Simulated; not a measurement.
# Stack of 1T-MgBr2 under 1T-PtSe2, shifted by two thirds of the diagonal in a perpendicular field, part 2 of 2

Wanted: the out-of-plane response of the stack of 1T-MgBr2 under 1T-PtSe2, shifted by two thirds of the diagonal. A positive field points along +c.

Plane-wave DFT, PBE-D3(BJ), built-in PAW.

So far. Step 2 (Relaxation): The lattice constant a goes from 3.815 to 3.746 Å.

## (3) Single point, field 0, start network

A sawtooth potential applies the field, turning back in the middle of the vacuum. With the dipole correction the typed value is the field outside the slab. The induced dipole is small, so the SCF threshold is tight.

The cell differs from the one that the last finished run ended in (c 46.794 → 27.425 Å).

input.yaml reads:

```yaml
crystal:
  lattice:
    - [3.7458542337, 0.0, 0.0]
    - [-1.8729271168, 3.2440049253, 0.0]
    - [0.0, 0.0, 27.4254264206]
  atoms:
    - { symbol: Br, position: [0.6666666667, 0.3333333333, 0.3281626277] }
    - { symbol: Mg, position: [0.0, 0.0, 0.3844365904] }
    - { symbol: Br, position: [0.3333333333, 0.6666666667, 0.4406659912] }
    - { symbol: Se, position: [0.3333333333, 0.6666666667, 0.5769612265] }
    - { symbol: Pt, position: [0.6666666667, 0.3333333333, 0.6243470221] }
    - { symbol: Se, position: [0.0, 0.0, 0.6718373723] }
kpoints:
  mp_grid: { grid: [12, 12, 1] }
  band_path:
    path: [[0, 0, 0], [0.5, 0, 0], [0.33333333, 0.33333333, 0], [0, 0, 0]]
    npoints: 16
hamiltonian:
  xc: pbe
  dispersion: d3bj
scf:
  occupations: { method: fermi_dirac, width: 0.02585 }
  convergence: { dr2_threshold: 1.0e-10 }
efield:
  axis: 3
  dipole_correction: true
  ramp_position: 0.97
  ramp_width: 0.06
  amplitude: 0
output:
  dos: { projected: true, e_range: [-6, 5] }
  write_potential: true
  write_density: true
  volumetric_format: npy
  elf: true
```

Run with:

```console
$ dft run input.yaml --threads 4 --pin off --max-ram 8192MiB --backend cpu --events-out ev --progress --plain --runs-dir out
```

Numbers of over 12 decimals in the logs are rounded to 6 here.

Output:

```text
[...]
Crystal: 6 atoms, lattice volume = 333.262 Å³
Basis set: ecut = 420 eV, 6547 PW (Γ)
Bands: 45, of which v1, the nominal top of the filled ones, is band 37 counted from 1 (36 counted from 0)
Symmetry: 6 space group operations
[...]
k-points: 19 of 144 (time reversal used)
[...]
SCF iter   1: F=—  HF=-30958.635680 eV  |F-HF|=—  |Δ(HF+E_count)|=         —  Δρ=1.30e-3  dr2=1.41e-2  ethr=1.77e-3  p=-0.001 e·Å  D=-5.48e-4 V/Å  ΔV_dip=0.02 eV  dr2_dipole=1.69e-3  V_vac-E_F(+/−)=4.96/4.94 eV  ⟨swp⟩=11.5  Hψ=4278  notcnv=0  defer=3
efield: sawtooth ramp at fractional position 0.9700 (set: `efield.ramp_position`, or a place that a band, a saddle search or an elastic batch's reference lends), width 0.0600; the density the first Hamiltonian is built on has a dipole p = -0.001 e·Å; the dipole correction subtracts the counter field D = -5.48e-4 V/Å, which shifts the + side's vacuum level by +0.02 eV against the − side's; the planar-averaged density in the ramp window peaks in size at 7.8e-6 e/Å³
[...]
SCF iter   2: F=—  HF=-30958.642266 eV  |F-HF|=—  |Δ(HF+E_count)|=   6.59e-3  Δρ=1.22e-3  dr2=3.00e-2  ethr=1.91e-5  p=-0.016 e·Å  D=-8.77e-3 V/Å  ΔV_dip=0.24 eV  dr2_dipole=4.32e-3  V_vac-E_F(+/−)=5.09/4.84 eV  ⟨swp⟩=3.1  Hψ=1742  notcnv=0  defer=42
[...]
SCF iter  11: F=-30958.639843 eV  HF=-30958.639843 eV  |F-HF|=5.09e-11  |Δ(HF+E_count)|=  1.02e-10  Δρ=1.03e-7  dr2=6.78e-11  ethr=1.00e-12  p=-0.007 e·Å  D=-3.64e-3 V/Å  ΔV_dip=0.10 eV  dr2_dipole=1.12e-12  V_vac-E_F(+/−)=5.00/4.90 eV  ⟨swp⟩=14.2  Hψ=3022  notcnv=0
SCF 1 converged in 11 iterations: F = -30958.639843 eV  dr2 = 6.78e-11
[...]
NSCF: frozen V_eff on 49 k-points
efield: sawtooth ramp at fractional position 0.9700 (kept from the solve that this one continues, or follows in the run), width 0.0600; the density the first Hamiltonian is built on has a dipole p = -0.007 e·Å; the dipole correction subtracts the counter field D = -3.64e-3 V/Å, which shifts the + side's vacuum level by +0.10 eV against the − side's; the planar-averaged density in the ramp window peaks in size at 6.2e-6 e/Å³
WARN: The output density's exchange-correlation potential varies sharply where the density is thin. Do not read a vacuum level from v_tot or v_xc, or from such a field of the output density. On a cell that repeats whose density bears no net charge and no dipole along the vacuum's axis use v_es (v_loc + v_h of the components); under efield.dipole_correction with no amplitude use v_es + v_field, which holds any externa [...]
SCF converged after 11 iterations
Free energy (F): -30958.639843 eV
[...]
Internal energy: -30958.639843 eV  (E = F + TS)
E sigma→0 (E₀):  -30958.639843 eV
Fermi energy:    0.673973 eV
Dipole field:    D = -0.003634 V/Å  (p = -0.006693 e·Å, saw-weighted, corrected)
Work function:   Φ+ = 5.0008 eV   Φ− = 4.9012 eV
Levels:          The Fermi level and band energies are counted from a zero that moves with the ramp; work functions are not
[...]
--- Band table (eV; the first three rows and the last of 19) ---
  k-point 0: bands = [... 33 lower, -1.2080, -0.5385, -0.0740, -0.0740, 2.9134, 2.9134, 3.3483, 4.4771, ... 4 higher]
  k-point 1: bands = [... 33 lower, -1.4723, -0.4155, -0.0929, -0.0718, 2.4276, 2.8022, 3.6375, 4.7851, ... 4 higher]
  k-point 2: bands = [... 33 lower, -1.7395, -0.2358, -0.1466, -0.1369, 1.6160, 2.6025, 4.2330, 5.3076, ... 4 higher]
  k-point 18: bands = [... 33 lower, -2.4811, -2.2221, -1.0061, -0.9767, 1.7589, 1.7745, 4.6894, 5.8450, ... 4 higher]
```

Run time: 64 s. Hardware: 4 threads of AMD EPYC (Zen 3), shared host; peak memory 0.97 GiB.

The column dr2 measures how far the density is from self-consistency, as an energy; F and HF (Harris–Foulkes) agree once it is small.

This step gave:

* gap on the k-mesh: 1.413 eV
* dipole along the normal: -0.006693 e·Å
* gap along the path: 1.374 eV
* smallest direct gap along the path: 1.480 eV
* step between the vacuum levels: 0.09967 eV
* ionisation energy, upper face: 5.697 eV
* electron affinity, upper face: 4.323 eV
* ionisation energy, lower face: 5.598 eV
* gap, the smaller of path and mesh: 1.374 eV

Running mean over a fixed 2.7 Å (it still follows the layers) of the planar mean; the ramp of the sawtooth is left out. Electron's electrostatic potential energy less the Fermi level against z:

```csv
z (Å),electron's electrostatic potential energy less the Fermi level (eV)
3.5,4.90
4.0,4.90
4.5,4.90
5.0,4.90
5.5,4.90
6.0,4.87
6.5,4.76
7.0,4.21
7.5,2.20
8.0,-0.470
8.5,-2.32
9.0,-4.05
9.5,-6.09
10.0,-6.41
10.5,-5.96
11.0,-6.31
11.5,-6.33
12.0,-4.47
12.5,-2.62
13.0,-0.970
13.5,1.41
14.0,2.74
14.5,2.03
15.0,0.397
15.5,-2.24
16.0,-5.32
16.5,-7.47
17.0,-8.03
17.5,-7.88
18.0,-6.58
18.5,-3.74
19.0,-0.731
19.5,1.46
20.0,3.06
20.5,4.32
21.0,4.85
21.5,4.96
22.0,4.99
22.5,5.00
23.0,5.00
23.5,5.00
24.0,5.00
```

The density of states has structure finer than the step of the table below, so its rows give means over 0.25 eV, whole bins alone (the curve runs from -6 to 2.66 eV). Peaks (eV: height): -5.780: 11.5, -5.530: 21.1, -5.340: 16.2, -5.170: 21.4, -4.150: 15.1, -3.880: 9.42, -2.940: 24.8.

Table of density of states by energy, zero at the Fermi level of the run, which the smearing sets inside the gap; means over each step:

```csv
energy (eV),density of states (states/eV a cell)
-5.75,4.81
-5.50,9.81
-5.25,9.26
-5.00,3.90
-4.75,3.43
-4.50,3.92
-4.25,7.33
-4.00,6.40
-3.75,7.08
-3.50,4.35
-3.25,6.05
-3.00,14.7
-2.75,8.90
-2.50,3.27
-2.25,1.88
-2.00,4.05
-1.75,2.61
-1.50,2.88
-1.25,2.71
-1.00,3.53
-0.75,3.55
-0.50,0
-0.25,0
0.00,0
0.25,0
0.50,0
0.75,0.892
1.00,4.02
1.25,2.35
1.50,4.40
1.75,3.10
2.00,1.09
2.25,0.172
2.50,0
```

Projected DOS per atom over height of the atomic layer and energy from the Fermi level. Layers: Br Mg Br Se Pt Se from below.

Ten even steps from '_' (0.00 states/eV) to '@' (3.80 states/eV), each cell a mean:
```
____________
____________
______--::--
______::::::
______::::::
____________
____________
____________
______::__::
______--..--
______::::::
______::::::
______......
==__==..==..
@@__@@..@@..
==__==__::__
++__++__++__
::__::::##--
..__....::..
--__--::--::
==..==--%%--
..__....==..
```
Columns: height of the atomic layer (Å) from 9 to 18.4 (not evenly spaced); rows upwards: energy from the Fermi level (eV) from -5.96 to 2.59.

The electronic bands at the labelled points (eV, zero at the Fermi level of the run, which the smearing sets inside the gap):

```csv
point,band 34,band 35,band 36,band 37,band 38,band 39,band 40,band 41
Γ,-1.88,-1.21,-0.75,-0.75,2.24,2.24,2.67,3.80
halfway,-2.54,-1.29,-1.10,-0.87,0.69,1.84,3.92,4.49
M,-2.81,-2.63,-2.55,-2.03,1.67,2.00,3.15,3.92
halfway,-3.03,-2.95,-1.87,-1.67,1.25,1.51,3.70,4.68
K,-3.16,-2.90,-1.68,-1.65,1.08,1.10,4.02,5.17
halfway,-2.79,-1.57,-1.39,-0.72,1.07,1.12,4.27,4.99
Γ,-1.88,-1.21,-0.75,-0.75,2.24,2.24,2.67,3.80
```

ELF in the ca plane at fractional y = 0.000, with atoms of Mg and Se within 0.2 Å of it. It is the smooth field of the valence electrons, not physical close to the nuclei.

Ten even steps from '0' (0.00) to '9' (0.81), each cell a mean:
```
00000000000000000000001444200000000000000036
00000000000000000012331132023321000001111126
00000000000000001356775100367763100134443224
00000000000000013689997412689986200257776433
00000000000000024799998412699997300378887433
00000000000000014689998412699997300367886433
00000000000000002468887311588875200245665333
00000000000000000134552010145532000012222225
00000000000000000001110344101100000000000126
00000000000000000000001434300000000000000036
```
Columns run along c (16.0 Å, from fractional 0.06 to 0.65 of the cell), rows up along a (3.7 Å). Atoms in or near the plane, at fractional coordinates: Mg at (0.38, 0.00).

Valence density in the ca plane at fractional y = 0.000, with atoms of Mg and Se within 0.2 Å of it. It is the smooth field of the valence electrons, not physical close to the nuclei.

Values in units of 1e0 e/Å³, 6 rows by 16 columns, each cell a mean:
```
0.0 0.0 0.0 0.0 0.0 0.0 0.0 0.1 3.5 3.5 0.1 0.0 0.0 0.0 0.1 0.2
0.0 0.0 0.0 0.0 0.0 0.0 0.1 0.2 0.1 0.1 0.2 0.1 0.0 0.1 0.2 0.3
0.0 0.0 0.0 0.0 0.0 0.0 0.1 0.4 0.2 0.2 0.4 0.1 0.0 0.2 0.5 0.5
0.0 0.0 0.0 0.0 0.0 0.0 0.1 0.3 0.2 0.2 0.3 0.1 0.0 0.2 0.4 0.4
0.0 0.0 0.0 0.0 0.0 0.0 0.0 0.1 0.3 0.3 0.1 0.0 0.0 0.1 0.1 0.3
0.0 0.0 0.0 0.0 0.0 0.0 0.0 0.1 6.6 6.5 0.1 0.0 0.0 0.0 0.0 0.2
```
Columns run along c (16.0 Å, from fractional 0.06 to 0.65 of the cell), rows up along a (3.7 Å). Atoms in or near the plane, at fractional coordinates: Mg at (0.38, 0.00).

Electrostatic potential energy in the ca plane at fractional y = 0.000, with atoms of Mg and Se within 0.2 Å of it. With pseudopotentials it is smooth inside the atoms' cores, unlike the true potential.

Values in eV, 6 rows by 16 columns, each cell a mean:
```
  6   5   5   0 -18 -13   3   5   5   4   4  -3 -14  -9   5   6
  6   5   4   1  -4  -2   2   5   5   3   2   0  -7   0   5   6
  6   5   3  -1   2   1  -1   4   5   1  -3  -4   2   4   5   6
  6   5   3   0   1   1   0   4   5   1  -2  -2   1   4   5   6
  6   5   5   1  -8  -5   3   5   5   4   3   0 -13  -3   5   6
  6   5   5   0 -19 -14   2   5   5   5   4  -4 -11 -10   5   6
```
Columns run along c (16.0 Å, from fractional 0.22 to 0.80 of the cell; values clipped at the 3rd and 97th percentile), rows up along a (3.7 Å). Atoms in or near the plane, at fractional coordinates: Mg at (0.38, 0.00), Se at (0.67, 0.00).

The gap is 1.37 eV, with the valence edge 5.70 eV and the conduction edge 4.32 eV under the upper vacuum level. Spin-orbit coupling, left out in this run, matters for the bands of elements this heavy.

## (4) Atoms held, field 0.1 V/Å

Changes to input.yaml since step 3:

```diff
@@ -26,7 +26,6 @@
   dipole_correction: true
-  ramp_position: 0.97
-  ramp_width: 0.06
-  amplitude: 0
+  ramp_position: 0.9599
+  ramp_width: 0.0802
+  amplitude: 0.1
 output:
-  dos: { projected: true, e_range: [-6, 5] }
   write_potential: true
@@ -34,2 +33 @@
   volumetric_format: npy
-  elf: true
```

Output:

```text
[...]
Crystal: 6 atoms, lattice volume = 333.262 Å³
Basis set: ecut = 420 eV, 6547 PW (Γ)
Bands: 45, of which v1, the nominal top of the filled ones, is band 37 counted from 1 (36 counted from 0)
Symmetry: 6 space group operations
[...]
k-points: 19 of 144 (time reversal used)
[...]
k-point 0: bands = [... 33 lower, -1.1043, -0.4389, 0.0312, 0.0312, 3.0185, 3.0185, 3.2576, 4.4067, ... 4 higher]
  k-point 1: bands = [... 33 lower, -1.3701, -0.3132, 0.0106, 0.0333, 2.5327, 2.9074, 3.5421, 4.7098, ... 4 higher]
  k-point 2: bands = [... 33 lower, -1.8199, -0.1255, -0.0415, -0.0402, 1.7212, 2.7076, 4.1287, 5.1458, ... 4 higher]
  k-point 18: bands = [... 33 lower, -2.4307, -2.1193, -0.8975, -0.8782, 1.8619, 1.8810, 4.6099, 5.8718, ... 4 higher]
[key lines of the parts left out:]
SCF converged after 14 iterations
Free energy (F): -30958.642334 eV
Fermi energy:    0.778048 eV
Dipole field:    D = 0.030691 V/Å  (p = 0.056525 e·Å, saw-weighted, corrected)
```

Elapsed: 71 s, on 4 threads; peak memory 0.87 GiB; 3.2 min of CPU time.

The dipole is 0.0565 e·Å, 0.0632 e·Å from its value without field, and the gap 1.376 eV.

## (5) Single point, field -0.1 V/Å

Changes to input.yaml since step 4:

```diff
@@ -28,3 +28,3 @@
   ramp_width: 0.0802
-  amplitude: 0.1
+  amplitude: -0.1
 output:
```

Output:

```text
[...]
Crystal: 6 atoms, lattice volume = 333.262 Å³
Basis set: ecut = 420 eV, 6547 PW (Γ)
Bands: 45, of which v1, the nominal top of the filled ones, is band 37 counted from 1 (36 counted from 0)
Symmetry: 6 space group operations
[...]
k-points: 19 of 144 (time reversal used)
[...]
k-point 0: bands = [... 33 lower, -1.3122, -0.6376, -0.1798, -0.1798, 2.8076, 2.8076, 3.4303, 4.4591, ... 4 higher]
  k-point 1: bands = [... 33 lower, -1.5648, -0.5182, -0.1965, -0.1776, 2.3218, 2.6965, 3.7234, 4.6901, ... 4 higher]
  k-point 2: bands = [... 33 lower, -1.6559, -0.3480, -0.2524, -0.2326, 1.5101, 2.4967, 4.3262, 5.1282, ... 4 higher]
  k-point 18: bands = [... 33 lower, -2.3989, -2.3130, -1.1155, -1.0752, 1.6552, 1.6672, 4.7673, 5.7930, ... 4 higher]
[key lines of the parts left out:]
SCF converged after 13 iterations
Free energy (F): -30958.643676 eV
Fermi energy:    0.569473 eV
Dipole field:    D = -0.037995 V/Å  (p = -0.069977 e·Å, saw-weighted, corrected)
```

Wall time 64 s (4 threads); peak memory 0.87 GiB; 3.1 min of CPU time.

The dipole is -0.0700 e·Å, -0.0633 e·Å from its value without field, and the gap 1.372 eV.

## (6) Response, atoms held

This step: plane-wave DFT, PBE-D3(BJ), built-in PAW; response to a field along the normal, atoms held.

The dipoles give the slope, and the difference of two potentials shows where the field is screened.

Numbers from this step:

| Item | Value |
| --- | --- |
| equivalent conductor thickness p/(ε₀AE) | 9.419 Å |
| distance between the outer atoms | 9.425 Å |

Table of dipole of the cell by applied field:

```csv
applied field (V/Å),dipole of the cell (e·Å)
-0.1000,-0.0700
0.0000,-0.00669
0.1000,0.0565
```

Local field over the applied field, running mean. From the potentials at -0.1 and 0.1 V/Å; running mean over 2.8 Å. The local field over applied field by z:

z (Å), local field over applied field and a bar:
```
      4.5      0.999 ##############################
      5.0      0.997 ##############################
      5.5      0.990 ##############################
      6.0      0.971 #############################
      6.5      0.919 ############################
      7.0      0.815 ########################
      7.5      0.670 ####################
      8.0      0.513 ###############
      8.5      0.369 ###########
      9.0      0.274 ########
      9.5      0.232 ######
     10.0      0.218 ######
     10.5      0.210 ######
     11.0      0.213 ######
     11.5      0.220 ######
     12.0      0.245 #######
     12.5      0.311 #########
     13.0      0.407 ############
     13.5      0.481 ##############
     14.0      0.501 ###############
     14.5      0.460 #############
     15.0      0.359 ##########
     15.5      0.232 ######
     16.0      0.118 ###
     16.5      0.047 #
     17.0      0.020 
     17.5      0.031 
     18.0      0.081 ##
     18.5      0.182 #####
     19.0      0.323 #########
     19.5      0.485 ##############
     20.0      0.647 ###################
     20.5      0.791 ########################
     21.0      0.898 ###########################
     21.5      0.957 #############################
     22.0      0.983 ##############################
     22.5      0.994 ##############################
     23.0      0.998 ##############################
```

Electrons, planar mean, per unit field. Induced electron density against z:

z (Å), induced electron density (e/Å³ per V/Å) and a bar from the least value:
```
        5    0.00001 ##############
        6    0.00010 ###############
        7    0.00091 ##################
        8    0.00370 ##############################
        9    0.00064 #################
       10   -0.00236 ####
       11    0.00224 ########################
       12   -0.00044 ############
       13   -0.00337 
       14    0.00045 ################
       15    0.00295 ###########################
       16    0.00068 #################
       17    0.00009 ###############
       18   -0.00056 ############
       19   -0.00205 ######
       20   -0.00228 #####
       21   -0.00045 ############
       22   -0.00007 ##############
       23   -0.00001 ##############
```

The smaller of the gaps on the path and on the k-mesh, counted as 0 under 0.03 eV. Table of gap by applied field:

```csv
applied field (V/Å),gap (eV)
-0.1000,1.37
0.0000,1.37
0.1000,1.38
```

By hand: between -0.1 and 0.1 V/Å the dipole changes by 0.1265 e·Å, a slope of 0.6325 e·Å²/V. A perfect conductor of thickness t has p = ε₀AEt, so t = 180.95 × 0.6325 / 12.152 = 9.42 Å (e/ε₀ = 180.95 V·Å, A in Å²).

The induced dipole is that of a conductor 9.42 Å thick.

## (7) Outcome

```
gap without field                          : 1.37 eV
ionisation energy, upper face              : 5.70 eV
electron affinity, upper face              : 4.32 eV
step between the vacuum levels             : 0.0997 eV
equivalent conductor thickness, atoms held : 9.42 Å
```

What this shows: The induced dipole equals that of a perfect conductor 9.42 Å thick, while the outer atoms lie 9.43 Å apart; an out-of-plane ε follows only once a thickness t is chosen, by 1 − 1/ε = 9.42 Å / t. The two faces differ: the vacuum level above lies 0.10 eV higher than the one below. The gap stays within 0.01 eV of 1.37 eV over the fields run, up to 0.1 V/Å in size. Semilocal functionals give gaps that are too small, and excitons are not included. Spin-orbit coupling is left out, which matters for the bands of elements this heavy.

[Logs are printed without paths, hosts, clocks, repeated set-up lines and the standing remarks that a program may print on its own settings, such as how far it seeks lower states.]

[Hosts, paths, dates, database ids (printed as entryN), source tags and the programs' standing remarks are cut or masked in the printed files.]

[Maps of the electrostatic potential energy from the program leave out the sawtooth potential of an applied field or a dipole correction, so their vacuum need not be flat; planar profiles and work functions include it.]
